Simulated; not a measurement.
# Twisted graphene double bilayer, 21.79° (56 atoms): cheaper and dearer calculations compared

One fixed geometry of twisted graphene double bilayer, 21.79° (56 atoms) is solved on a ladder of settings.

Main program and level: unnamed code; Kohn-Sham DFT, PBE+D3(BJ), PAW (set soft_2), plane waves.

## 1. The starting structure

The cell holds 56 atoms: 56 C. Cell: a = 6.508 Å, b = 6.509 Å, c = 24.080 Å, α = 90.0°, β = 90.0°, γ = 120.0°. It derives from C (graphene). Graphene (a = 2.46 Å) under graphene (a = 2.46 Å), double bilayer, commensurate cell of 7 unit cells a layer, twist 21.79 deg; facing planes 3.44, 3.32, 3.32 Å apart as built; 14 Å of vacuum; minimised with a classical potential. Regions: layer 1, 14 atoms (14 C); layer 2, 14 atoms (14 C); layer 3, 14 atoms (14 C); layer 4, 14 atoms (14 C). Vacuum lies along c.

What the set-up can't give: The cell is under 6 Å thick along two periodic directions, so every atom has periodic images of itself close by, which move with it.

## 2. Plane-wave single point

The first run fixes the reference, at a cutoff of 420 eV.

File input.yaml:

```yaml
crystal:
  lattice:
    - [6.5085, 0.0, 0.0]
    - [-3.25425, 5.63653, 0.0]
    - [0.0, 0.0, 24.08]
  atoms:
    - { symbol: C, position: [0.19048, 0.2381, 0.29125] }
    - { symbol: C, position: [0.2381, 0.04762, 0.29122] }
    - { symbol: C, position: [0.33333, 0.66667, 0.29125] }
    - { symbol: C, position: [0.38095, 0.47619, 0.29122] }
    - { symbol: C, position: [0.47619, 0.09524, 0.29125] }
    - { symbol: C, position: [0.52381, 0.90476, 0.29122] }
    - { symbol: C, position: [0.61905, 0.52381, 0.29125] }
    - { symbol: C, position: [0.66667, 0.33333, 0.29122] }
    - { symbol: C, position: [0.7619, 0.95238, 0.29125] }
    - { symbol: C, position: [0.80952, 0.7619, 0.29122] }
    - { symbol: C, position: [0.90476, 0.38095, 0.29125] }
    - { symbol: C, position: [0.95238, 0.19048, 0.29122] }
    - { symbol: C, position: [0.04762, 0.80952, 0.29125] }
    - { symbol: C, position: [0.09524, 0.61905, 0.29122] }
    - { symbol: C, position: [0.38095, 0.47619, 0.43138] }
    - { symbol: C, position: [0.42857, 0.28571, 0.43131] }
    - { symbol: C, position: [0.52382, 0.90477, 0.43138] }
    - { symbol: C, position: [0.57143, 0.71429, 0.43133] }
    - { symbol: C, position: [0.66667, 0.33334, 0.43133] }
    - { symbol: C, position: [0.7143, 0.14287, 0.43131] }
    - { symbol: C, position: [0.80952, 0.76191, 0.43136] }
    - { symbol: C, position: [0.85714, 0.57143, 0.43131] }
    - { symbol: C, position: [0.95239, 0.19048, 0.43136] }
    - { symbol: C, position: [0.0, 0.0, 0.43136] }
    - { symbol: C, position: [0.09524, 0.61906, 0.43138] }
    - { symbol: C, position: [0.14286, 0.42858, 0.43133] }
    - { symbol: C, position: [0.2381, 0.04762, 0.43136] }
    - { symbol: C, position: [0.28572, 0.85714, 0.43133] }
    - { symbol: C, position: [0.38095, 0.90476, 0.57117] }
    - { symbol: C, position: [0.33333, 0.66667, 0.5711] }
    - { symbol: C, position: [0.2381, 0.19048, 0.57115] }
    - { symbol: C, position: [0.19047, 0.95238, 0.57113] }
    - { symbol: C, position: [0.52381, 0.61905, 0.57117] }
    - { symbol: C, position: [0.4762, 0.38096, 0.57114] }
    - { symbol: C, position: [0.80952, 0.04761, 0.57115] }
    - { symbol: C, position: [0.76191, 0.80953, 0.57113] }
    - { symbol: C, position: [0.66667, 0.33333, 0.5712] }
    - { symbol: C, position: [0.61904, 0.09524, 0.57114] }
    - { symbol: C, position: [0.95239, 0.7619, 0.57115] }
    - { symbol: C, position: [0.90476, 0.5238, 0.57114] }
    - { symbol: C, position: [0.09524, 0.47619, 0.57117] }
    - { symbol: C, position: [0.04762, 0.23809, 0.57113] }
    - { symbol: C, position: [0.61905, 0.09524, 0.71128] }
    - { symbol: C, position: [0.57143, 0.85715, 0.71124] }
    - { symbol: C, position: [0.4762, 0.38096, 0.71128] }
    - { symbol: C, position: [0.42858, 0.14286, 0.71124] }
    - { symbol: C, position: [0.76191, 0.80953, 0.71127] }
    - { symbol: C, position: [0.71429, 0.57143, 0.71124] }
    - { symbol: C, position: [0.04762, 0.2381, 0.71127] }
    - { symbol: C, position: [0.0, 0.0, 0.71124] }
    - { symbol: C, position: [0.90477, 0.52381, 0.71128] }
    - { symbol: C, position: [0.85715, 0.28572, 0.71124] }
    - { symbol: C, position: [0.19048, 0.95238, 0.71127] }
    - { symbol: C, position: [0.14286, 0.71429, 0.71124] }
    - { symbol: C, position: [0.33334, 0.66667, 0.71127] }
    - { symbol: C, position: [0.28572, 0.42858, 0.71124] }
kpoints:
  mp_grid: { grid: [3, 3, 1] }
hamiltonian:
  xc: pbe
  dispersion: d3bj
scf:
  occupations: { method: gaussian, width: 0.025 }
output:
  forces: true
  populations: intrinsic
  dos:
    method: { smearing: { sigma: 0.1 } }
    de: 0.1
    projected:
      site_lists:
        C: [C]
        layer_1: [0, 1, 2, 3, 4, 5, 6, 7, 8, 9, 10, 11, 12, 13]
        layer_2: [14, 15, 16, 17, 18, 19, 20, 21, 22, 23, 24, 25, 26, 27]
        layer_3: [28, 29, 30, 31, 32, 33, 34, 35, 36, 37, 38, 39, 40, 41]
        layer_4: [42, 43, 44, 45, 46, 47, 48, 49, 50, 51, 52, 53, 54, 55]
  eigenvalues: true
  write_density: true
  write_potential: true
  volumetric_format: npy
  elf: true
```

On the command line:

```console
$ dft run input.yaml --threads 4 --pin off --max-ram 8192MiB --backend cpu --events-out ev --progress --plain --runs-dir out
```

Numbers of over 12 decimals in the logs are rounded to 6 here.

What it wrote:

```text
Warning: the atoms were moved onto the symmetric positions of the space group found under crystal.symmetry.tolerance 1.0e-5 (fractional; no operation is sought that the atoms, as they stand in a round, miss by more than twice it, and no atom is moved by as much as it), and the run uses the moved positions. [...]
Engine: dft, aarch64-unknown-linux-gnu
Pseudopotentials: kind: paw
Pseudopotential: C, paw, valence charge 4, recommended cutoff 420 eV (normal), C.paw
[... 5 lines on functional and potentials left out ...]
Crystal: 56 atoms, lattice volume = 883.383 Å³
Basis set: ecut = 420 eV, 17229 PW (Γ), exchange–correlation on 90×90×324 points (8 copies of the dense FFT grid, shifted against one another)
Bands: 168, of which v1, the nominal top of the filled ones, is band 112 counted from 1 (111 counted from 0)
Symmetry: 3 space group operations
Space group: P3 (ITA 143), of the structure as read, at distance tolerance 9.6e-5 Å
k-points: 3 of 9 (time reversal used)
[... 3 lines on functional and potentials left out ...]
Initial density: superposition of atomic densities (neutral atoms: chi_scale 0, normalization atom), corrected by the library's trained network
Initial wavefunctions: pseudopotential atomic-orbital guess
Functional: x = pbe(κ = 0.804, μ = 0.219515), c = pbe(β = 0.066725)
SCF iter   1: F=—  HF=-14059.368165 eV  |F-HF|=—  |Δ(HF+E_count)|=         —  Δρ=3.55e-3  dr2=5.28e-1  ethr=1.77e-3  ⟨swp⟩=11.3  Hψ=3334  notcnv=0  defer=80
preconditioner: auto → LDOS  [insulator: Δε(μ)=0.045 eV  Ē_g=15.136 eV  σ=0.025 eV  W_gap=0.80  n_scr=148 (ndim 8)  ℏωp=18.7 eV  f_vac=0.438  D(μ)=17.56/eV (n_scr^D=80)  ε∞_Penn≈2.5  β→1.0]
SCF iter   2: F=—  HF=-14059.363089 eV  |F-HF|=—  |Δ(HF+E_count)|=   5.08e-3  Δρ=2.32e-3  dr2=4.43e-1  ethr=2.36e-4  ⟨swp⟩=2.3  Hψ=604  notcnv=0  defer=138
SCF iter   3: F=—  HF=-14059.359944 eV  |F-HF|=—  |Δ(HF+E_count)|=   3.14e-3  Δρ=7.09e-4  dr2=3.65e-2  ethr=1.98e-4  ⟨swp⟩=1.7  Hψ=368  notcnv=0  defer=142
SCF iter   4: F=—  HF=-14059.359995 eV  |F-HF|=—  |Δ(HF+E_count)|=   5.09e-5  Δρ=2.01e-4  dr2=3.37e-4  ethr=1.63e-5  ⟨swp⟩=1.7  Hψ=362  notcnv=0  defer=146
SCF iter   5: F=—  HF=-14059.360034 eV  |F-HF|=—  |Δ(HF+E_count)|=   3.88e-5  Δρ=1.02e-4  dr2=8.69e-5  ethr=1.50e-7  ⟨swp⟩=2.0  Hψ=692  notcnv=0  defer=146
SCF iter   6: F=—  HF=-14059.360321 eV  |F-HF|=—  |Δ(HF+E_count)|=   2.87e-4  Δρ=3.15e-5  dr2=1.70e-5  ethr=3.88e-8  ⟨swp⟩=2.3  Hψ=728  notcnv=0  defer=146
SCF iter   7: F=—  HF=-14059.360323 eV  |F-HF|=—  |Δ(HF+E_count)|=   2.42e-6  Δρ=2.17e-5  dr2=7.96e-6  ethr=7.60e-9  ⟨swp⟩=1.0  Hψ=358  notcnv=0  defer=146
SCF iter   8: F=—  HF=-14059.360324 eV  |F-HF|=—  |Δ(HF+E_count)|=   5.72e-7  Δρ=1.58e-5  dr2=4.00e-6  ethr=3.55e-9  ⟨swp⟩=1.7  Hψ=382  notcnv=0  defer=146
SCF iter   9: F=—  HF=-14059.360324 eV  |F-HF|=—  |Δ(HF+E_count)|=   5.46e-7  Δρ=1.22e-5  dr2=1.92e-6  ethr=1.79e-9  ⟨swp⟩=2.0  Hψ=539  notcnv=0  defer=146
SCF iter  10: F=—  HF=-14059.360325 eV  |F-HF|=—  |Δ(HF+E_count)|=   6.17e-7  Δρ=3.80e-6  dr2=4.38e-7  ethr=8.59e-10  ⟨swp⟩=2.0  Hψ=633  notcnv=0  defer=146
SCF iter  11: F=-14059.360325 eV  HF=-14059.360325 eV  |F-HF|=1.47e-8  |Δ(HF+E_count)|=   4.33e-7  Δρ=1.41e-6  dr2=4.91e-8  ethr=4.46e-11  ⟨swp⟩=31.0  Hψ=5383  notcnv=0
SCF 1 converged in 11 iterations: F = -14059.360325 eV  dr2 = 4.91e-8
  greatest PAW one-centre occupation: 0.674 electrons in one spin orbital (limit 2), on the C atom at site 26 (counted from 0), in its partial waves of l = 0
WARN: The output density's exchange-correlation potential varies sharply where the density is thin. Do not read a vacuum level from v_tot or v_xc, or from such a field of the output density. On a cell that repeats whose density bears no net charge and no dipole along the vacuum's axis use v_es (v_loc + v_h of the components); [...]
SCF converged after 11 iterations
Free energy (F): -14059.360325 eV
Harris-Foulkes:  -14059.360325 eV  (|F-HF|=1.47e-8)
Internal energy: -14059.347801 eV  (E = F + TS)
E sigma→0 (E₀):  -14059.354063 eV
Entropy (-TS):   -0.012524 eV (-0.224 meV/atom)
Fermi energy:    2.031990 eV
--- Per-component energies (eV) ---
  E_band       = -1592.777109
  E_kinetic    = 5102.140155
  E_local      = -111361.646139  (includes V_loc(G=0)·N_el)
  E_nonlocal   = 1531.620023
  E_hartree    = 53424.738527
  E_xc         = -2691.036047
  E_vxc        = -3332.027623  (∫ρ·V_xc dr)
  E_paw        = -5564.330064  (= ΣΔE_a)
  E_vpaw       = -382.295634  (= ΣTr[D̂ρ^β])
  E_aug_tail   = 0.000424  (compensation charges beyond the density's cutoff)
  E_ewald      = 45506.849621
  E_disp       = -7.684301  (pairwise vdW)
  E_smearing   = -0.012524  (= −TS)
  E_closure    = -0.000000  (closes the sum)
  Σ components = -14059.360325   (vs F -14059.360325, Δ=0.00e0)
--- Forces (eV/Å), atoms counted from 1 ---
  atom   1  C     -0.00099786    -0.00075303    -0.02628787
  atom   2  C     -0.00123564    -0.00080889     0.04547969
  atom   3  C      0.00000000     0.00000000    -0.02582159
  atom   4  C      0.00167889     0.00013469     0.04457490
  atom   5  C      0.00127274    -0.00095672    -0.02653682
  atom   6  C     -0.00095609     0.00138662     0.04457490
  atom   7  C     -0.00146491    -0.00062387    -0.02653682
  atom   8  C      0.00000000    -0.00000000     0.04592356
  atom   9  C      0.00115107    -0.00048766    -0.02628787
  atom  10  C     -0.00008270     0.00147454     0.04547969
  atom  11  C      0.00019217     0.00158059    -0.02653682
  atom  12  C      0.00131834    -0.00066565     0.04547969
  atom  13  C     -0.00015321     0.00124069    -0.02628787
  atom  14  C     -0.00072280    -0.00152131     0.04457490
[...]
atom  55  C     -0.00000000    -0.00000000    -0.04418008
  atom  56  C     -0.00034586     0.00043382     0.02719539
  max |Σ_I F_I| component: 4.93e-6 eV/Å
--- Band table (eV) ---
  k-point 0: bands = ["-17.6277", "-17.5718", "-17.4814", "-17.3911", [... 152 levels ...], "10.4186", "10.4187", "10.4187", "10.4630", "10.4630", "10.4631", "10.4631", "10.9810", "10.9810", "10.9818", "10.9836", "10.9836"]
  k-point 1: bands = ["-17.2492", "-17.1949", "-17.1065", "-17.0179", [... 152 levels ...], "9.8852", "9.9240", "9.9694", "10.1583", "10.1704", "10.4657", "10.6130", "10.6885", "10.7045", "10.7600", "10.8654", "10.8670"]
  k-point 2: bands = ["-16.4975", "-16.4975", "-16.4962", "-16.4462", [... 152 levels ...], "10.3959", "10.3993", "10.4063", "10.4081", "10.4095", "10.4668", "10.4713", "10.4747", "10.4917", "10.5143", "10.5173", "10.5508"]
--- intrinsic populations: 56 sites ---
  site symbol       q [e]
     0      C      4.0003
     1      C      3.9985
     2      C      4.0003
[...]
55      C      4.0003
  spilling = 0.000000 (of n_electrons = 224.000000)
```

It took 22 s on 4 threads of Arm Neoverse V2, shared host; peak memory 2 GiB.

The program notes that positions were snapped to a detected symmetry and the exchange-correlation potential is rough where the density is thin.

The run gave:

```yaml
free_energy: -14059.3603 eV
free_energy_per_atom: -251.0600 eV/atom
scf_cycles: 11
r_m_s_force_component: 0.02493 eV/Å
longest_force: 0.07134 eV/Å
fermi_energy: 2.032 eV
levels_partly_filled_by_over_2_per_cent: 4
potential_in_mid_vacuum_over_the_fermi_level: 4.254 eV
potential_4p5_a_over_the_upper_face: 4.254 eV
potential_4p5_a_under_the_lower_face: 4.254 eV
```

The r.m.s. force component of 0.025 eV/Å sets the scale for the differences below.

## 3. Isolated slab (cell lengthened by the program)

Periodic images along the normal couple through the vacuum; this run cuts them off.

Changes to input.yaml since step 2:

```diff
@@ -7,2 +7,3 @@
     [... the 56 atom lines of step 2 ...]
+  periodic: [true, true, false]
 kpoints:
@@ -16,3 +17,3 @@
   forces: true
-  populations: intrinsic
+  populations: true
   dos:
@@ -31,2 +32 @@
   volumetric_format: npy
-  elf: true
```

What it wrote:

```text
Warning: crystal.periodic: the lattice vector that does not repeat stood 0.000° off the slab's normal, 24.080 Å along it as the deck builds it. The run solves the slab on a vector along the normal, 44.030 Å long, with every atom where it was (on the deck's vector they left 13.96 Å outside them, and the widest stretch free of ions among them is 3.37 Å). [...]
[...]
crystal.periodic: the lattice vector that does not repeat stood 0.000° off the slab's normal, 24.080 Å along it as the deck builds it. The run solves the slab on a vector along the normal, 44.030 Å long, with every atom where it was (on the deck's vector they left 13.96 Å outside them, [...]
[...]
Crystal: 56 atoms, lattice volume = 1615.259 Å³
Basis set: ecut = 420 eV, 31455 PW (Γ), exchange–correlation on 90×90×600 points (8 copies of the dense FFT grid, shifted against one another)
Bands: 168, of which v1, the nominal top of the filled ones, is band 112 counted from 1 (111 counted from 0)
Symmetry: 3 space group operations
[...]
k-points: 3 of 9 (time reversal used)
[...]
SCF iter   1: F=—  HF=-14059.358341 eV  |F-HF|=—  |Δ(HF+E_count)|=         —  Δρ=2.60e-3  dr2=5.45e-1  ethr=1.77e-3  ⟨swp⟩=18.7  Hψ=4822  notcnv=0  defer=85
[...]
SCF iter  11: F=—  HF=-14059.350393 eV  |F-HF|=—  |Δ(HF+E_count)|=   9.88e-7  Δρ=2.77e-6  dr2=2.31e-7  ethr=4.17e-10  ⟨swp⟩=3.0  Hψ=749  notcnv=0  defer=146
SCF iter  12: F=-14059.350393 eV  HF=-14059.350393 eV  |F-HF|=8.27e-8  |Δ(HF+E_count)|=   4.62e-7  Δρ=1.05e-6  dr2=5.39e-8  ethr=4.46e-11  ⟨swp⟩=46.7  Hψ=7635  notcnv=0
SCF 1 converged in 12 iterations: F = -14059.350393 eV  dr2 = 5.39e-8
[...]
SCF converged after 12 iterations
Free energy (F): -14059.350393 eV
[...]
Internal energy: -14059.337869 eV  (E = F + TS)
E sigma→0 (E₀):  -14059.344131 eV
Entropy (-TS):   -0.012524 eV (-0.224 meV/atom)
Fermi energy:    -4.254348 eV
[...]
Σ components = -14059.350393   (vs F -14059.350393, Δ=0.00e0)
--- Forces (eV/Å), atoms counted from 1 ---
  atom   1  C     -0.00099651    -0.00075255    -0.02618916
  atom   2  C     -0.00123720    -0.00080804     0.04561592
  atom   3  C     -0.00000000     0.00000000    -0.02572570
  atom   4  C      0.00167729     0.00013405     0.04471444
[...]
atom  56  C     -0.00034421     0.00043289     0.02709582
  max |Σ_I F_I| component: 4.29e-6 eV/Å
--- Band table (eV) ---
[...]
° read free of the cell's end (the report's vacuum.weakly_bound_levels)
  °? not known for the slab's own: over its row's bound_up_to_ev there, or no deeper under its free states than its continued_xc_part_ev in size
--- Löwdin populations: 56 sites ---
  site symbol       q [e]
     0      C      3.9614
     1      C      3.9595
     2      C      3.9614
[...]
55      C      3.9614
  spilling = 0.009211 (of n_electrons = 224.000000)
```

The job ended after 49 s (4 threads; peak memory 3.4 GiB).

The program notes that it set the height of the cell itself.

Forces differ from the reference by 0.05 meV/Å r.m.s.; the energy by +0.18 meV/atom. It took 49 s and 12 cycles; the reference's time can't be set against it, since the two runs asked for unlike analyses.

Read from the output:

```yaml
free_energy: -14059.3504 eV
free_energy_per_atom: -251.0598 eV/atom
scf_cycles: 12
r_m_s_force_component: 0.02495 eV/Å
longest_force: 0.07136 eV/Å
fermi_energy: -4.254 eV
levels_partly_filled_by_over_2_per_cent: 4
potential_4p5_a_over_the_upper_face: 4.254 eV
potential_4p5_a_under_the_lower_face: 4.254 eV
spilling_of_the_projection: 0.009211
```

Length of the force by element:

| element | coordination | atoms | mean length of the force (eV/Å) | spread | least | most |
| --- | --- | --- | --- | --- | --- | --- |
| C | all | 56 | 0.0397 | 0.0172 | 0.007 | 0.0714 |

The mean of these charges, 0.037 e, is only the charge that the projection spills.

Löwdin charges by element (they lack the spilled electrons, 0.037 e an atom on average):

| element | coordination | atoms | mean charge (e) | spread | least | most |
| --- | --- | --- | --- | --- | --- | --- |
| C | all | 56 | 0.0368 | 0.003 | 0.0322 | 0.0405 |

By region:

| region | atoms | mean length of the force (eV/Å) |
| --- | --- | --- |
| layer 1 | 14 | 0.036 |
| layer 2 | 14 | 0.043 |
| layer 3 | 14 | 0.042 |
| layer 4 | 14 | 0.037 |

Density of states as counts of states in windows of 1 eV (from the Fermi level), total and the larger projections:

| from (eV) | to (eV) | total | C p | layer 4 | layer 1 | layer 2 | layer 3 | C s |
| --- | --- | --- | --- | --- | --- | --- | --- | --- |
| -10 | -9 | 12.6 | 10.1 | 3.1 | 3.1 | 3.1 | 3.1 | 2.3 |
| -9 | -8 | 10.3 | 8.6 | 2.4 | 2.4 | 2.7 | 2.7 | 1.6 |
| -8 | -7 | 16.2 | 14.6 | 4.2 | 4.2 | 3.8 | 3.8 | 1.4 |
| -7 | -6 | 27.9 | 26.3 | 6.9 | 6.9 | 7.0 | 7.0 | 1.4 |
| -6 | -5 | 17.8 | 17.5 | 4.0 | 4.0 | 4.8 | 4.8 | 0.2 |
| -5 | -4 | 18.6 | 18.1 | 5.2 | 5.2 | 4.1 | 4.1 | 0.4 |
| -4 | -3 | 14.9 | 14.8 | 3.3 | 3.3 | 4.1 | 4.1 | 0.0 |
| -3 | -2 | 11.9 | 11.9 | 3.2 | 3.2 | 2.7 | 2.7 | 0.0 |
| -2 | -1 | 7.0 | 6.9 | 1.6 | 1.6 | 1.8 | 1.8 | 0.0 |
| -1 | 0 | 1.7 | 1.7 | 0.4 | 0.4 | 0.4 | 0.4 | 0.0 |
| 0 | 1 | 1.9 | 1.9 | 0.5 | 0.5 | 0.5 | 0.5 | 0.0 |
| 1 | 2 | 7.2 | 7.0 | 1.9 | 1.9 | 1.6 | 1.6 | 0.0 |
| 2 | 3 | 14.1 | 13.6 | 3.3 | 3.3 | 3.5 | 3.5 | 0.0 |
| 3 | 4 | 3.5 | 2.4 | 0.6 | 0.6 | 0.6 | 0.6 | 0.0 |
| 4 | 5 | 8.9 | 5.7 | 1.5 | 1.5 | 1.4 | 1.4 | 0.0 |

Between -20 and -10 eV lie 85 more states.

The levels nearest the highest filled one (over half full), pooled over k-points and spins:

| level less the highest filled one (eV) | occupation |
| --- | --- |
| -1.57 | 2 |
| -1.33 | 2 |
| -0.311 | 2 |
| -0.311 | 2 |
| 0 | 1.04 |
| 0 | 1.04 |
| 0.0016 | 0.963 |
| 0.0017 | 0.963 |
| 0.330 | 0 |
| 0.330 | 0 |
| 1.30 | 0 |
| 1.44 | 0 |

Planar average of the electrostatic potential energy along the normal, with the Fermi level as zero, after a running mean with a triangular window 4 Å wide at its base:

| height (Å) | potential energy (eV) |
| --- | --- |
| 0.0 | 4.25 |
| 1.3 | 4.25 |
| 2.5 | 4.25 |
| 3.8 | 4.23 |
| 5.0 | 2.76 |
| 6.3 | -6.17 |
| 7.5 | -7.73 |
| 8.8 | -2.39 |
| 10.0 | -8.06 |
| 11.3 | -4.99 |
| 12.5 | -3.15 |
| 13.8 | -9.19 |
| 15.1 | -2.83 |
| 16.3 | -5.48 |
| 17.6 | -7.59 |
| 18.8 | 0.77 |
| 20.1 | 4.20 |
| 21.3 | 4.25 |
| 22.6 | 4.25 |
| 23.8 | 4.25 |
| 25.1 | 4.25 |
| 26.3 | 4.25 |
| 27.6 | 4.25 |
| 28.8 | 4.25 |
| 30.1 | 4.25 |
| 31.4 | 4.25 |
| 32.6 | 4.25 |
| 33.9 | 4.25 |
| 35.1 | 4.25 |
| 36.4 | 4.25 |
| 37.6 | 4.25 |
| 38.9 | 4.25 |
| 40.1 | 4.25 |
| 41.4 | 4.25 |
| 42.6 | 4.25 |
| 43.9 | 4.25 |

(Part 1 of 3 ends here.)

[Logs are printed without paths, hosts, clocks, repeated set-up lines and the standing remarks that a program may print on its own settings, such as how far it seeks lower states.]

[Hosts, paths, dates, database ids (printed as entryN), source tags and the programs' standing remarks are cut or masked in the printed files.]
